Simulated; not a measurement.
# 4-layer 1T-ZnBr2 (AA) in a perpendicular field, part 2 of 3

What dipole does a perpendicular field induce in the 4-layer 1T-ZnBr2 (AA), and does the gap follow? A positive field points along +c.

Plane-wave DFT, PBE-D3(BJ), built-in PAW (set soft_1); PAW set soft_1.

So far, gap on the k-mesh (eV): step 2 (relaxing the slab) 3.27.

## (3) Single point, field 0

A sawtooth potential applies the field, turning back in the middle of the vacuum. With the dipole correction the typed value is the field outside the slab. The induced dipole is small, so the SCF threshold is tight.

The cell differs from the one that the last finished run ended in (c 72.807 → 39.657 Å).

Contents of input.yaml:

```yaml
crystal:
  lattice:
    - [3.7439395846, 0.0, 0.0]
    - [-1.8719697923, 3.2423467905, 0.0]
    - [0.0, 0.0, 39.657218522]
  atoms:
    - { symbol: Br, position: [0.6666666667, 0.3333333333, 0.226944812] }
    - { symbol: Zn, position: [0.0, 0.0, 0.2645711244] }
    - { symbol: Br, position: [0.3333333333, 0.6666666667, 0.3020679235] }
    - { symbol: Br, position: [0.6666666667, 0.3333333333, 0.3840957347] }
    - { symbol: Zn, position: [0.0, 0.0, 0.4215797978] }
    - { symbol: Br, position: [0.3333333333, 0.6666666667, 0.4590616774] }
    - { symbol: Br, position: [0.6666666667, 0.3333333333, 0.5409383226] }
    - { symbol: Zn, position: [0.0, 0.0, 0.5784202022] }
    - { symbol: Br, position: [0.3333333333, 0.6666666667, 0.6159042653] }
    - { symbol: Br, position: [0.6666666667, 0.3333333333, 0.6979320765] }
    - { symbol: Zn, position: [0.0, 0.0, 0.7354288756] }
    - { symbol: Br, position: [0.3333333333, 0.6666666667, 0.773055188] }
kpoints:
  mp_grid: { grid: [18, 18, 1] }
  band_path:
    path: [[0, 0, 0], [0.5, 0, 0], [0.33333333, 0.33333333, 0], [0, 0, 0]]
    npoints: 16
hamiltonian:
  xc: pbe
  dispersion: d3bj
  pseudopotentials: { kind: paw, paw: { folder: soft_1 } }
scf:
  occupations: { method: fermi_dirac, width: 0.02585 }
  convergence: { dr2_threshold: 1.0e-10 }
efield:
  axis: 3
  dipole_correction: true
  ramp_position: 0.97
  ramp_width: 0.06
  amplitude: 0
output:
  dos: { projected: true, e_range: [-6, 5] }
  write_potential: true
  write_density: true
  volumetric_format: npy
  elf: true
```

Command:

```bash
dft run input.yaml --threads 4 --pin off --max-ram 12288MiB --backend cpu --events-out ev --progress --plain --runs-dir out
```

Numbers of over 12 decimals in the logs are rounded to 6 here.

What it wrote:

```text
[...]
Crystal: 12 atoms, lattice volume = 481.405 Å³
Basis set: ecut = 420 eV, 9457 PW (Γ)
Bands: 64, of which v1, the nominal top of the filled ones, is band 52 counted from 1 (51 counted from 0)
Symmetry: 6 space group operations
k-points: 37 of 324 (time reversal used)
[...]
SCF iter   1: F=—  HF=-35555.931379 eV  |F-HF|=—  |Δ(HF+E_count)|=         —  Δρ=2.20e-2  dr2=5.03e0  ethr=3.10e-3  p=0.000 e·Å  D=1.25e-13 V/Å  ΔV_dip=-0.00 eV  dr2_dipole=6.74e-8  V_vac-E_F(+/−)=5.17/5.17 eV  ⟨swp⟩=10.0  Hψ=12132  notcnv=0  defer=4
efield: sawtooth ramp at fractional position 0.9700 (set: `efield.ramp_position`, or a place that a band, a saddle search or an elastic batch's reference lends), width 0.0600; the density the first Hamiltonian is built on has a dipole p = 0.000 e·Å; the dipole correction subtracts the counter field D = 1.25e-13 V/Å, which shifts the + side's vacuum level by -0.00 eV against the − side's; the planar-averaged density in the ramp window peaks in size at 1.6e-6 e/Å³
[...]
SCF iter   2: F=—  HF=-35554.583492 eV  |F-HF|=—  |Δ(HF+E_count)|=    1.35e0  Δρ=1.37e-2  dr2=5.82e-1  ethr=3.10e-3  p=-0.000 e·Å  D=-3.36e-5 V/Å  ΔV_dip=0.00 eV  dr2_dipole=2.67e-8  V_vac-E_F(+/−)=5.33/5.33 eV  ⟨swp⟩=2.0  Hψ=4482  notcnv=0  defer=294
[...]
SCF iter  13: F=-35554.446053 eV  HF=-35554.446053 eV  |F-HF|=5.09e-11  |Δ(HF+E_count)|=  5.09e-11  Δρ=3.51e-8  dr2=4.92e-12  ethr=1.00e-12  p=-0.000 e·Å  D=-9.02e-9 V/Å  ΔV_dip=0.00 eV  dr2_dipole=3.34e-15  V_vac-E_F(+/−)=5.28/5.28 eV  ⟨swp⟩=18.9  Hψ=10177  notcnv=0
SCF 1 converged in 13 iterations: F = -35554.446053 eV  dr2 = 4.92e-12
[...]
NSCF: frozen V_eff on 49 k-points
efield: sawtooth ramp at fractional position 0.9700 (kept from the solve that this one continues, or follows in the run), width 0.0600; the density the first Hamiltonian is built on has a dipole p = -0.000 e·Å; the dipole correction subtracts the counter field D = -9.02e-9 V/Å, which shifts the + side's vacuum level by +0.00 eV against the − side's; the planar-averaged density in the ramp window peaks in size at 1.6e-6 e/Å³
WARN: The output density's exchange-correlation potential varies sharply where the density is thin. Do not read a vacuum level from v_tot or v_xc, or from such a field of the output density. On a cell that repeats whose density bears no net charge and no dipole along the vacuum's axis use v_es (v_loc + v_h of the components); under efield.dipole_correction with no amplitude use v_es + v_field, which holds any externa [...]
SCF converged after 13 iterations
Free energy (F): -35554.446053 eV
[...]
Internal energy: -35554.446053 eV  (E = F + TS)
E sigma→0 (E₀):  -35554.446053 eV
Fermi energy:    1.393322 eV
Dipole field:    D = 0.000000 V/Å  (p = 0.000000 e·Å, saw-weighted, corrected)
Work function:   Φ+ = 5.2850 eV   Φ− = 5.2850 eV
Levels:          The Fermi level and band energies are counted from a zero that moves with the ramp; work functions are not
[...]
--- Band table (eV; the first three rows and the last of 37) ---
  k-point 0: bands = [... 48 lower, -0.3260, -0.3260, -0.3130, -0.3130, 2.9832, 3.2489, 3.6124, 3.9420, ... 8 higher]
  k-point 1: bands = [... 48 lower, -0.3828, -0.3450, -0.3130, -0.2981, 3.1441, 3.3834, 3.7139, 4.0128, ... 8 higher]
  k-point 2: bands = [... 48 lower, -0.3815, -0.3392, -0.3015, -0.2818, 3.5225, 3.6961, 3.9377, 4.1519, ... 8 higher]
  k-point 36: bands = [... 48 lower, -0.8398, -0.8398, -0.6831, -0.6831, 3.6873, 3.8529, 4.0579, 4.2274, ... 8 higher]
```

It took 47 s on 4 threads of Intel Xeon Platinum 8375C at 2.90GHz (Ice Lake), shared host; peak memory 1.9 GiB.

Numbers from this step:

- gap on the k-mesh: 3.265 eV
- dipole along the normal: 1.09e-7 e·Å
- gap along the path: 3.264 eV
- smallest direct gap along the path: 3.296 eV
- ionisation energy, upper face: 6.959 eV
- electron affinity, upper face: 3.695 eV
- gap, the smaller of path and mesh: 3.264 eV

Running mean over a fixed 2.8 Å (it still follows the layers) of the planar mean; the ramp of the sawtooth is left out. The electron's electrostatic potential energy less the Fermi level by z:

| z (Å) | electron's electrostatic potential energy less the Fermi level (eV) |
| --- | --- |
| 4 | 5.28 |
| 5 | 5.28 |
| 6 | 5.25 |
| 7 | 4.50 |
| 8 | 0.300 |
| 9 | -3.48 |
| 10 | -6.21 |
| 11 | -6.23 |
| 12 | -3.45 |
| 13 | -0.0266 |
| 14 | 0.567 |
| 15 | -2.52 |
| 16 | -6.17 |
| 17 | -6.19 |
| 18 | -4.50 |
| 19 | -0.699 |
| 20 | 0.964 |
| 21 | -1.70 |
| 22 | -5.77 |
| 23 | -6.15 |
| 24 | -5.38 |
| 25 | -1.32 |
| 26 | 1.09 |
| 27 | -1.02 |
| 28 | -4.99 |
| 29 | -6.13 |
| 30 | -5.97 |
| 31 | -1.99 |
| 32 | 1.87 |
| 33 | 5.02 |
| 34 | 5.27 |
| 35 | 5.28 |
| 36 | 5.28 |

The density of states has structure finer than the step of the table below, so its rows give means over 0.2 eV, whole bins alone (the curve runs from -6 to 3.57 eV). Peaks (eV: height): -5.81: 32.6, -5.50: 19.8, -3.74: 19.5, -3.13: 17.9, -2.31: 29.4, -2.11: 30.0, -2.00: 52.1.

Table of density of states by energy, zero at the Fermi level of the run, which the smearing sets inside the gap; means over each step:

```csv
energy (eV),density of states (states/eV a cell)
-5.8,18.7
-5.6,11.6
-5.4,7.21
-5.2,3.87
-5.0,4.92
-4.8,7.07
-4.6,7.85
-4.4,5.84
-4.2,5.86
-4.0,7.30
-3.8,11.1
-3.6,12.4
-3.4,13.5
-3.2,14.6
-3.0,8.79
-2.8,9.18
-2.6,10.8
-2.4,16.8
-2.2,22.3
-2.0,28.5
-1.8,14.2
-1.6,0.400
-1.4,0
-1.2,0
-1.0,0
-0.8,0
-0.6,0
-0.4,0
-0.2,0
0.0,0
0.2,0
0.4,0
0.6,0
0.8,0
1.0,0
1.2,0
1.4,0
1.6,0.0550
1.8,1.96
2.0,4.36
2.2,6.02
2.4,9.62
2.6,10.9
2.8,7.61
3.0,0
```

Projected DOS per atom over height of the atomic layer and energy from the Fermi level. Layers: Br Zn Br Br Zn Br Br Zn Br Br Zn Br from below.

Values in states/eV, 22 rows by 12 columns, each cell a mean:
```
0.00 0.00 0.00 0.00 0.00 0.00 0.00 0.00 0.00 0.00 0.00 0.00
0.09 0.27 0.10 0.12 0.34 0.12 0.12 0.34 0.12 0.10 0.27 0.09
0.46 1.45 0.46 0.43 1.34 0.42 0.42 1.34 0.43 0.46 1.45 0.46
0.21 0.72 0.20 0.21 0.74 0.21 0.21 0.74 0.21 0.20 0.72 0.21
0.03 0.10 0.03 0.03 0.12 0.03 0.03 0.12 0.03 0.03 0.10 0.03
0.00 0.00 0.00 0.00 0.00 0.00 0.00 0.00 0.00 0.00 0.00 0.00
0.00 0.00 0.00 0.00 0.00 0.00 0.00 0.00 0.00 0.00 0.00 0.00
0.00 0.00 0.00 0.00 0.00 0.00 0.00 0.00 0.00 0.00 0.00 0.00
0.00 0.00 0.00 0.00 0.00 0.00 0.00 0.00 0.00 0.00 0.00 0.00
0.00 0.00 0.00 0.00 0.00 0.00 0.00 0.00 0.00 0.00 0.00 0.00
0.00 0.00 0.00 0.00 0.00 0.00 0.00 0.00 0.00 0.00 0.00 0.00
0.00 0.00 0.00 0.00 0.00 0.00 0.00 0.00 0.00 0.00 0.00 0.00
1.92 0.15 1.99 2.24 0.17 2.28 2.28 0.17 2.24 1.99 0.15 1.92
2.58 0.18 2.57 2.14 0.15 2.13 2.13 0.15 2.14 2.57 0.18 2.58
1.29 0.06 1.02 1.17 0.07 1.15 1.15 0.07 1.17 1.02 0.06 1.29
1.52 0.06 1.43 1.48 0.06 1.48 1.48 0.06 1.48 1.43 0.06 1.52
1.43 0.06 1.48 1.45 0.07 1.44 1.44 0.07 1.45 1.48 0.06 1.43
0.78 0.06 0.83 0.87 0.07 0.87 0.87 0.07 0.87 0.83 0.06 0.78
0.75 0.07 0.81 0.75 0.07 0.75 0.75 0.07 0.75 0.81 0.07 0.75
0.65 0.05 0.67 0.71 0.07 0.71 0.71 0.07 0.71 0.67 0.05 0.65
0.63 0.51 0.67 0.62 0.44 0.62 0.62 0.44 0.62 0.67 0.51 0.63
0.81 1.07 0.89 0.91 1.12 0.91 0.91 1.12 0.91 0.89 1.07 0.81
```
Columns: height of the atomic layer (Å) from 9 to 30.7 (not evenly spaced); rows upwards: energy from the Fermi level (eV) from -5.96 to 3.58.

Electronic bands along the path, in eV, zero at the Fermi level of the run, which the smearing sets inside the gap:

```csv
point,band 49,band 50,band 51,band 52,band 53,band 54,band 55,band 56
Γ,-1.72,-1.72,-1.71,-1.71,1.59,1.86,2.22,2.55
halfway,-1.87,-1.81,-1.76,-1.72,2.44,2.56,2.70,2.81
M,-2.03,-1.97,-1.90,-1.85,1.71,1.74,1.81,1.90
halfway,-2.21,-2.17,-2.06,-2.02,2.23,2.27,2.31,2.34
K,-2.23,-2.23,-2.08,-2.08,2.29,2.46,2.66,2.83
halfway,-2.18,-2.01,-1.90,-1.85,2.74,2.77,2.80,2.82
Γ,-1.72,-1.72,-1.71,-1.71,1.59,1.86,2.22,2.55
```

Electrostatic potential energy in the ca plane at fractional y = 0.000, with atoms of Zn within 0.2 Å of it. With pseudopotentials it is smooth inside the atoms' cores, unlike the true potential.

Values in eV, 6 rows by 16 columns, each cell a mean:
```
  7   7   7   7   7   7   6   3 -33 -26   4   6   6   4 -25 -33
  7   7   7   7   7   7   6   3  -3  -2   3   6   6   3  -2  -3
  7   7   7   7   7   7   4   0   3   3   0   5   5   0   3   3
  7   7   7   7   7   7   5   1   3   2   1   5   5   1   2   3
  7   7   7   7   7   7   6   3 -11  -8   4   6   6   4  -8 -12
  7   7   7   7   7   7   6   2 -38 -31   4   6   6   4 -30 -38
```
Columns run along c (16.0 Å, from fractional 0.04 to 0.45 of the cell; values clipped at the 3rd and 97th percentile), rows up along a (3.7 Å). Atoms in or near the plane, at fractional coordinates: Zn at (0.26, 0.00), Zn at (0.42, 0.00).

Valence density in the ca plane at fractional y = 0.000, with atoms of Zn within 0.2 Å of it. It is the smooth field of the valence electrons, not physical close to the nuclei.

Ten steps, logarithmic in the rise over the least value, from '0' (0 e/Å³) to '9' (35 e/Å³), each cell a mean:
```
00000000000000000000002686200000000000026862
00000000000000000000001232100000000000012321
00000000000000000000001111100000000000011111
00000000000000000001111000111100000011110000
00000000000000000001111000111100000011110001
00000000000000000001111000111100000011110001
00000000000000000000110000011000000001100000
00000000000000000000001121100000000000011211
00000000000000000000002464200000000000024642
00000000000000000000003797310000000000037972
```
Columns run along c (16.0 Å, from fractional 0.04 to 0.45 of the cell), rows up along a (3.7 Å). Atoms in or near the plane, at fractional coordinates: Zn at (0.26, 0.00), Zn at (0.42, 0.00).

ELF in the ca plane at fractional y = 0.000, with atoms of Zn within 0.2 Å of it. It is the smooth field of the valence electrons, not physical close to the nuclei.

Ten even steps from '0' (0.00) to '9' (0.79), each cell a mean:
```
00000000000000000000111000111000000001110001
00000000000000000012221111122210000122211111
00000000000000001356653111256642002466521112
00000000000000013689985212589974003799852125
00000000000000024799997212799985004899962127
00000000000000024789996212699984004899962126
00000000000000012468874212478863003688742124
00000000000000000134432111234421001244321111
00000000000000000001111000111100000011110001
00000000000000000000111000111000000001110001
```
Columns run along c (16.0 Å, from fractional 0.04 to 0.45 of the cell), rows up along a (3.7 Å). Atoms in or near the plane, at fractional coordinates: Zn at (0.26, 0.00), Zn at (0.42, 0.00).

The gap is 3.26 eV, with the valence edge 6.96 eV and the conduction edge 3.70 eV under the upper vacuum level.

## (4) Single point, field 0.1 V/Å

input.yaml: that of step 3 with these lines changed.

```diff
@@ -35,5 +35,4 @@
   ramp_width: 0.06
-  amplitude: 0
+  amplitude: 0.1
 output:
-  dos: { projected: true, e_range: [-6, 5] }
   write_potential: true
@@ -41,2 +40 @@
   volumetric_format: npy
-  elf: true
```

What it wrote:

```text
[...]
Crystal: 12 atoms, lattice volume = 481.405 Å³
Basis set: ecut = 420 eV, 9457 PW (Γ)
Bands: 64, of which v1, the nominal top of the filled ones, is band 52 counted from 1 (51 counted from 0)
Symmetry: 6 space group operations
k-points: 37 of 324 (time reversal used)
[...]
k-point 0: bands = [... 48 lower, -0.2684, -0.2684, -0.0824, -0.0824, 2.8987, 3.2638, 3.6241, 3.9969, ... 8 higher]
  k-point 1: bands = [... 48 lower, -0.3659, -0.2586, -0.1796, -0.0707, 3.0527, 3.3985, 3.7273, 4.0727, ... 8 higher]
  k-point 2: bands = [... 48 lower, -0.4171, -0.4160, -0.2509, -0.0616, 3.4097, 3.7074, 3.9573, 4.2312, ... 8 higher]
  k-point 36: bands = [... 48 lower, -0.8466, -0.8247, -0.5894, -0.5605, 3.5859, 3.8401, 4.0661, 4.3319, ... 8 higher]
[key lines of the parts left out:]
SCF converged after 13 iterations
Free energy (F): -35554.452200 eV
Fermi energy:    1.439997 eV
Dipole field:    D = 0.046206 V/Å  (p = 0.122926 e·Å, saw-weighted, corrected)
```

Run time: 46 s. Hardware: 4 threads; peak memory 1.7 GiB; 3 min of CPU time.

The dipole is 0.123 e·Å, and the gap 2.960 eV.

## (5) Single point, field -0.1 V/Å

input.yaml: that of step 4 with these lines changed.

```diff
@@ -35,3 +35,3 @@
   ramp_width: 0.06
-  amplitude: 0.1
+  amplitude: -0.1
 output:
```

What it wrote:

```text
[...]
Crystal: 12 atoms, lattice volume = 481.405 Å³
Basis set: ecut = 420 eV, 9457 PW (Γ)
Bands: 64, of which v1, the nominal top of the filled ones, is band 52 counted from 1 (51 counted from 0)
Symmetry: 6 space group operations
k-points: 37 of 324 (time reversal used)
[...]
k-point 0: bands = [... 48 lower, -0.2684, -0.2684, -0.0824, -0.0824, 2.8987, 3.2638, 3.6241, 3.9969, ... 8 higher]
  k-point 1: bands = [... 48 lower, -0.3659, -0.2586, -0.1796, -0.0707, 3.0527, 3.3985, 3.7273, 4.0727, ... 8 higher]
  k-point 2: bands = [... 48 lower, -0.4171, -0.4160, -0.2509, -0.0616, 3.4097, 3.7074, 3.9573, 4.2312, ... 8 higher]
  k-point 36: bands = [... 48 lower, -0.8466, -0.8247, -0.5894, -0.5605, 3.5859, 3.8401, 4.0661, 4.3319, ... 8 higher]
[key lines of the parts left out:]
SCF converged after 13 iterations
Free energy (F): -35554.452200 eV
Fermi energy:    1.439997 eV
Dipole field:    D = -0.046205 V/Å  (p = -0.122926 e·Å, saw-weighted, corrected)
```

It took 46 s on 4 threads; peak memory 1.7 GiB.

The dipole is -0.123 e·Å, and the gap 2.960 eV.

## (6) Atoms held, field 0.2 V/Å

input.yaml: that of step 5 with these lines changed.

```diff
@@ -35,3 +35,3 @@
   ramp_width: 0.06
-  amplitude: -0.1
+  amplitude: 0.2
 output:
```

What it wrote:

```text
[...]
Crystal: 12 atoms, lattice volume = 481.405 Å³
Basis set: ecut = 420 eV, 9457 PW (Γ)
Bands: 64, of which v1, the nominal top of the filled ones, is band 52 counted from 1 (51 counted from 0)
Symmetry: 6 space group operations
k-points: 37 of 324 (time reversal used)
[...]
k-point 0: bands = [... 48 lower, -0.1196, -0.1196, 0.1701, 0.1701, 2.7193, 3.2507, 3.6689, 4.1353, ... 8 higher]
  k-point 1: bands = [... 48 lower, -0.2165, -0.1539, 0.0710, 0.1803, 2.8656, 3.3791, 3.7774, 4.2203, ... 8 higher]
  k-point 2: bands = [... 48 lower, -0.3421, -0.1914, -0.1645, 0.1872, 3.2025, 3.6651, 4.0218, 4.4083, ... 8 higher]
  k-point 36: bands = [... 48 lower, -0.7995, -0.7600, -0.3989, -0.3479, 3.3876, 3.7773, 4.1241, 4.5311, ... 8 higher]
[key lines of the parts left out:]
SCF converged after 13 iterations
Free energy (F): -35554.470640 eV
Fermi energy:    1.449113 eV
Dipole field:    D = 0.092427 V/Å  (p = 0.245894 e·Å, saw-weighted, corrected)
```

The job ended after 54 s (4 threads; peak memory 1.7 GiB).

The dipole is 0.246 e·Å, and the gap 2.487 eV.

(Part 2 of 3 ends here.)

[Logs are printed without paths, hosts, clocks, repeated set-up lines and the standing remarks that a program may print on its own settings, such as how far it seeks lower states.]

[Hosts, paths, dates, database ids (printed as entryN), source tags and the programs' standing remarks are cut or masked in the printed files.]

[Maps of the electrostatic potential energy from the program leave out the sawtooth potential of an applied field or a dipole correction, so their vacuum need not be flat; planar profiles and work functions include it.]
